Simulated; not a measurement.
# The stack of stanene under honeycomb InSb, upper layer turned by 180° between two gates, part 4 of 4

Aim: charge, voltage and capacitance of the stack of stanene under honeycomb InSb, upper layer turned by 180° in a field-effect set-up.

Plane-wave DFT, PBE-D3(BJ), built-in PAW.

So far. Step 10 (Gated layer, added electrons 6×10¹³ per cm²): Against the uncharged case this takes +1.98 V.

### Step 15. A changed input

Another changed input: it repeats the earlier run at -1 × 10¹³ added electrons per cm² with scf.algorithm to density_mixing, scf.mixing.algorithm to broyden, scf.mixing.beta to 0.7 and scf.mixing.ndim to 8.

The input, input.yaml:

```yaml
crystal:
  lattice:
    - [4.7198663252, 0.0, 0.0]
    - [-2.3599331626, 4.0875241401, 0.0]
    - [0.0, 0.0, 38.897897272]
  atoms:
    - { symbol: Sn, position: [0.6666666667, 0.3333333333, 0.4447541182] }
    - { symbol: Sn, position: [0.3333333333, 0.6666666667, 0.4721718023] }
    - { symbol: Sb, position: [0.6666666667, 0.3333333333, 0.5297387108] }
    - { symbol: In, position: [0.0, 0.0, 0.5552458818] }
  periodic: [true, true, false]
  symmetry: { detect: true }
total_charge: 0.019292
kpoints:
  mp_grid: { grid: [60, 60, 1] }
  band_path:
    path: [[0, 0, 0], [0.5, 0, 0], [0.33333333, 0.33333333, 0], [0, 0, 0]]
    npoints: 16
hamiltonian:
  xc: pbe
  dispersion: d3bj
scf:
  occupations: { method: fermi_dirac, width: 0.02585 }
  convergence: { dr2_threshold: 1.0e-10 }
  algorithm: density_mixing
  mixing: { algorithm: broyden, beta: 0.7, ndim: 8 }
output:
  forces: true
  eigenvalues: true
  write_potential: true
  write_density: true
  volumetric_format: npy
external_charges:
  - { charge: 0, barrier: 10, axis: 3, height: 25.098, sigma: 0.25 }
  - { charge: -0.009646, axis: 3, height: 26.598, sigma: 0.5 }
  - { charge: 0, barrier: 10, axis: 3, height: 13.8, sigma: 0.25 }
  - { charge: -0.009646, axis: 3, height: 12.3, sigma: 0.5 }
```

On the command line:

```bash
$ dft run input.yaml --threads 4 --pin off --max-ram 12288MiB --backend cpu --events-out ev --progress --plain --runs-dir out
```

Numbers of over 12 decimals in the logs are rounded to 6 here.

Output:

```text
[...]
Crystal: 4 atoms, lattice volume = 750.440 Å³
Basis set: ecut = 420 eV, 14655 PW (Γ), exchange–correlation on 64×64×540 points (8 copies of the dense FFT grid, shifted against one another)
Bands: 34, of which v1, the nominal top of the filled ones, is band 28 counted from 1 (27 counted from 0)
Symmetry: 6 space group operations
[...]
k-points: 331 of 3600 (time reversal used)
[...]
SCF iter  12: F=-24130.414129 eV  HF=-24130.414129 eV  |F-HF|=8.08e-10  |Δ(HF+E_count)|=   1.76e-9  Δρ=3.54e-8  dr2=7.66e-12  ethr=1.00e-12  ⟨swp⟩=23.9  Hψ=94610  notcnv=0
SCF 1 converged in 12 iterations: F = -24130.414129 eV  dr2 = 7.66e-12
[...]
SCF converged after 12 iterations
Stability not checked: this state was not tested for a lower state beside it, because the mixer in use, unlike msr1, does not test its closes by its own steps (another_mixer; see scf.mixing.algorithm and scf.lower_state_search)
Free energy (F): -24130.414129 eV
[...]
Internal energy: -24130.412480 eV  (E = F + TS)
E sigma→0 (E₀):  -24130.413304 eV
Entropy (-TS):   -0.001649 eV (-0.412 meV/atom)
Fermi energy:    -4.026385 eV
[...]
--- Forces (eV/Å), atoms and charges each counted from 1 ---
  atom   1  Sn     0.00000000    -0.00000000    -0.00948307
  atom   2  Sn     0.00000000     0.00000000     0.01660391
  atom   3  Sb    -0.00000000     0.00000000     0.01616649
  atom   4  In     0.00000000    -0.00000000    -0.02623143
  external charge   1     0.00000000     0.00000000     0.02280647
  external charge   2     0.00000000     0.00000000    -0.00043702
  external charge   3     0.00000000     0.00000000    -0.01986223
  external charge   4     0.00000000     0.00000000     0.00043689
  max |Σ_I F_I| component, the external charges' with the atoms': 1.68e-8 eV/Å
--- Band table (eV; the first three rows and the last of 331) ---
  k-point 0: bands = [... 24 lower, -5.2485, -5.2485, -4.2841, -4.1564, -4.1564, -3.4960, -1.8040, -1.6296, ... 2 higher]
  k-point 1: bands = [... 24 lower, -5.2543, -5.2437, -4.4196, -4.1584, -4.0250, -3.4829, -1.8316, -1.6232, ... 2 higher]
  k-point 2: bands = [... 24 lower, -5.2713, -5.2317, -4.6012, -4.1646, -3.8565, -3.4421, -1.9015, -1.6088, ... 2 higher]
  k-point 330: bands = [... 24 lower, -7.1701, -6.8753, -6.1077, -4.0427, -3.7997, -2.9433, -0.4065, -0.3977, ... 2 higher]
```

Wall time 6.4 min (4 threads of Arm Neoverse V1, shared host); peak memory 5.3 GiB.

Numbers from this step:

- energy at zero smearing: -24130.4133 eV
- potential beyond the upper barrier and gate, less the barrier, from the Fermi level: 3.964 eV

Electronic bands along the path, in eV, zero at the Fermi level:

```
  point  band 25  band 26  band 27  band 28  band 29  band 30  band 31  band 32
      Γ    -1.22    -1.22    -0.26    -0.13    -0.13     0.53     2.22     2.40
halfway    -2.65    -1.96    -0.75    -0.59     0.35     1.25     2.07     2.33
      M    -2.44    -2.38    -1.43    -0.99     0.10     0.95     1.79     2.41
halfway    -3.00    -2.35    -2.02    -0.59     0.73     0.89     2.35     2.94
      K    -3.14    -2.85    -2.08    -0.02     0.23     1.08     3.62     3.63
halfway    -2.75    -2.20    -1.37    -0.27     0.48     1.76     1.88     2.71
      Γ    -1.22    -1.22    -0.26    -0.13    -0.13     0.53     2.22     2.40
```

```csv
quantity,this run,earlier run,difference
"potential beyond the upper barrier and gate, less the barrier, from the Fermi level (eV)",3.964,3.964,0
```

Nothing in the table moves by 0.01 in its unit.

### Step 16. A changed input

Another changed input: it repeats the earlier run at -1 × 10¹³ added electrons per cm² with basis.ecutwfc to 300 eV.

input.yaml, as its differences from that of step 15:

```diff
@@ -24,4 +24,2 @@
   convergence: { dr2_threshold: 1.0e-10 }
-  algorithm: density_mixing
-  mixing: { algorithm: broyden, beta: 0.7, ndim: 8 }
 output:
@@ -37 +35,3 @@
   - { charge: -0.009646, axis: 3, height: 12.3, sigma: 0.5 }
+basis:
+  ecutwfc: "300 eV"
```

Output:

```text
Warning: basis.ecutwfc = 300 eV is below the records' recommended 420 eV, and the density's cutoff is lower with it unless basis.ecutrho_ratio is high enough to keep the records' density cutoff: compare with a run at a higher cutoff
[...]
Crystal: 4 atoms, lattice volume = 750.440 Å³
Basis set: ecut = 300 eV, 8905 PW (Γ), exchange–correlation on 54×54×450 points (8 copies of the dense FFT grid, shifted against one another)
Bands: 34, of which v1, the nominal top of the filled ones, is band 28 counted from 1 (27 counted from 0)
Symmetry: 6 space group operations
[...]
k-points: 331 of 3600 (time reversal used)
[...]
SCF iter  12: F=-24130.178928 eV  HF=-24130.178928 eV  |F-HF|=3.57e-10  |Δ(HF+E_count)|=   3.55e-9  Δρ=3.60e-8  dr2=2.30e-11  ethr=1.00e-12  ⟨swp⟩=25.6  Hψ=102918  notcnv=0
SCF 1 converged in 12 iterations: F = -24130.178928 eV  dr2 = 2.30e-11
[...]
SCF converged after 12 iterations
Free energy (F): -24130.178928 eV
[...]
Internal energy: -24130.177271 eV  (E = F + TS)
E sigma→0 (E₀):  -24130.178099 eV
Entropy (-TS):   -0.001657 eV (-0.414 meV/atom)
Fermi energy:    -4.026075 eV
[...]
--- Forces (eV/Å), atoms and charges each counted from 1 ---
  atom   1  Sn     0.00000000    -0.00000000    -0.02460383
  atom   2  Sn     0.00000000     0.00000000     0.02112711
  atom   3  Sb    -0.00000000     0.00000000     0.01300387
  atom   4  In    -0.00000000    -0.00000000    -0.01251472
  external charge   1     0.00000000     0.00000000     0.02293295
  external charge   2     0.00000000     0.00000000    -0.00044080
  external charge   3     0.00000000     0.00000000    -0.01994571
  external charge   4     0.00000000     0.00000000     0.00044030
  max |Σ_I F_I| component, the external charges' with the atoms': 8.23e-7 eV/Å
--- Band table (eV; the first three rows and the last of 331) ---
  k-point 0: bands = [... 24 lower, -5.2493, -5.2493, -4.2864, -4.1560, -4.1560, -3.4962, -1.8030, -1.6298, ... 2 higher]
  k-point 1: bands = [... 24 lower, -5.2552, -5.2447, -4.4212, -4.1581, -4.0254, -3.4832, -1.8308, -1.6234, ... 2 higher]
  k-point 2: bands = [... 24 lower, -5.2722, -5.2327, -4.6027, -4.1643, -3.8568, -3.4426, -1.9010, -1.6085, ... 2 higher]
  k-point 330: bands = [... 24 lower, -7.1706, -6.8772, -6.1073, -4.0421, -3.7992, -2.9424, -0.4065, -0.3972, ... 2 higher]
```

The job ended after 3.8 min (4 threads; peak memory 3.4 GiB).

```
                                                                                quantity  this run  earlier run  difference
potential beyond the upper barrier and gate, less the barrier, from the Fermi level (eV)     3.963        3.964     -0.0015
```

Nothing in the table moves by 0.01 in its unit.

The change did no harm here.

### Step 17. Outcome

```
gap with uncharged gates                    : none
gate voltage at 11×10¹³ holes per cm²       : -3.74 V
gate voltage at 6×10¹³ electrons per cm²    : +1.98 V
total capacitance near 9×10¹³ holes per cm² : 4.70 µF/cm²
```

In words: Putting 11×10¹³ holes per cm² on the layer takes -3.74 V on the gates; how far the Fermi level moves against the bands is taken for single layers without spin and with an even electron count alone. Plates 5 Å apart on both sides would give 3.54 µF/cm² in vacuum; the computed total runs from 4.5 to 4.98 µF/cm². A value over that of the plates means that the screening charge has its centre outside the outer atoms; a low density of states works the other way. Few carriers sample few k-points, so the slopes at the lowest densities depend on the mesh and on the temperature. The gates are charged sheets behind model barriers, not atoms. Spin-orbit coupling is left out, which matters for the bands of elements this heavy. After relaxation neighbouring layers come as close as 2.2 Å along the normal, so they are bonded in part and no longer a van der Waals stack.

[Logs are printed without paths, hosts, clocks, repeated set-up lines and the standing remarks that a program may print on its own settings, such as how far it seeks lower states.]

[Hosts, paths, dates, database ids (printed as entryN), source tags and the programs' standing remarks are cut or masked in the printed files.]

[Maps of the electrostatic potential energy from the program leave out the sawtooth potential of an applied field or a dipole correction, so their vacuum need not be flat; planar profiles and work functions include it.]
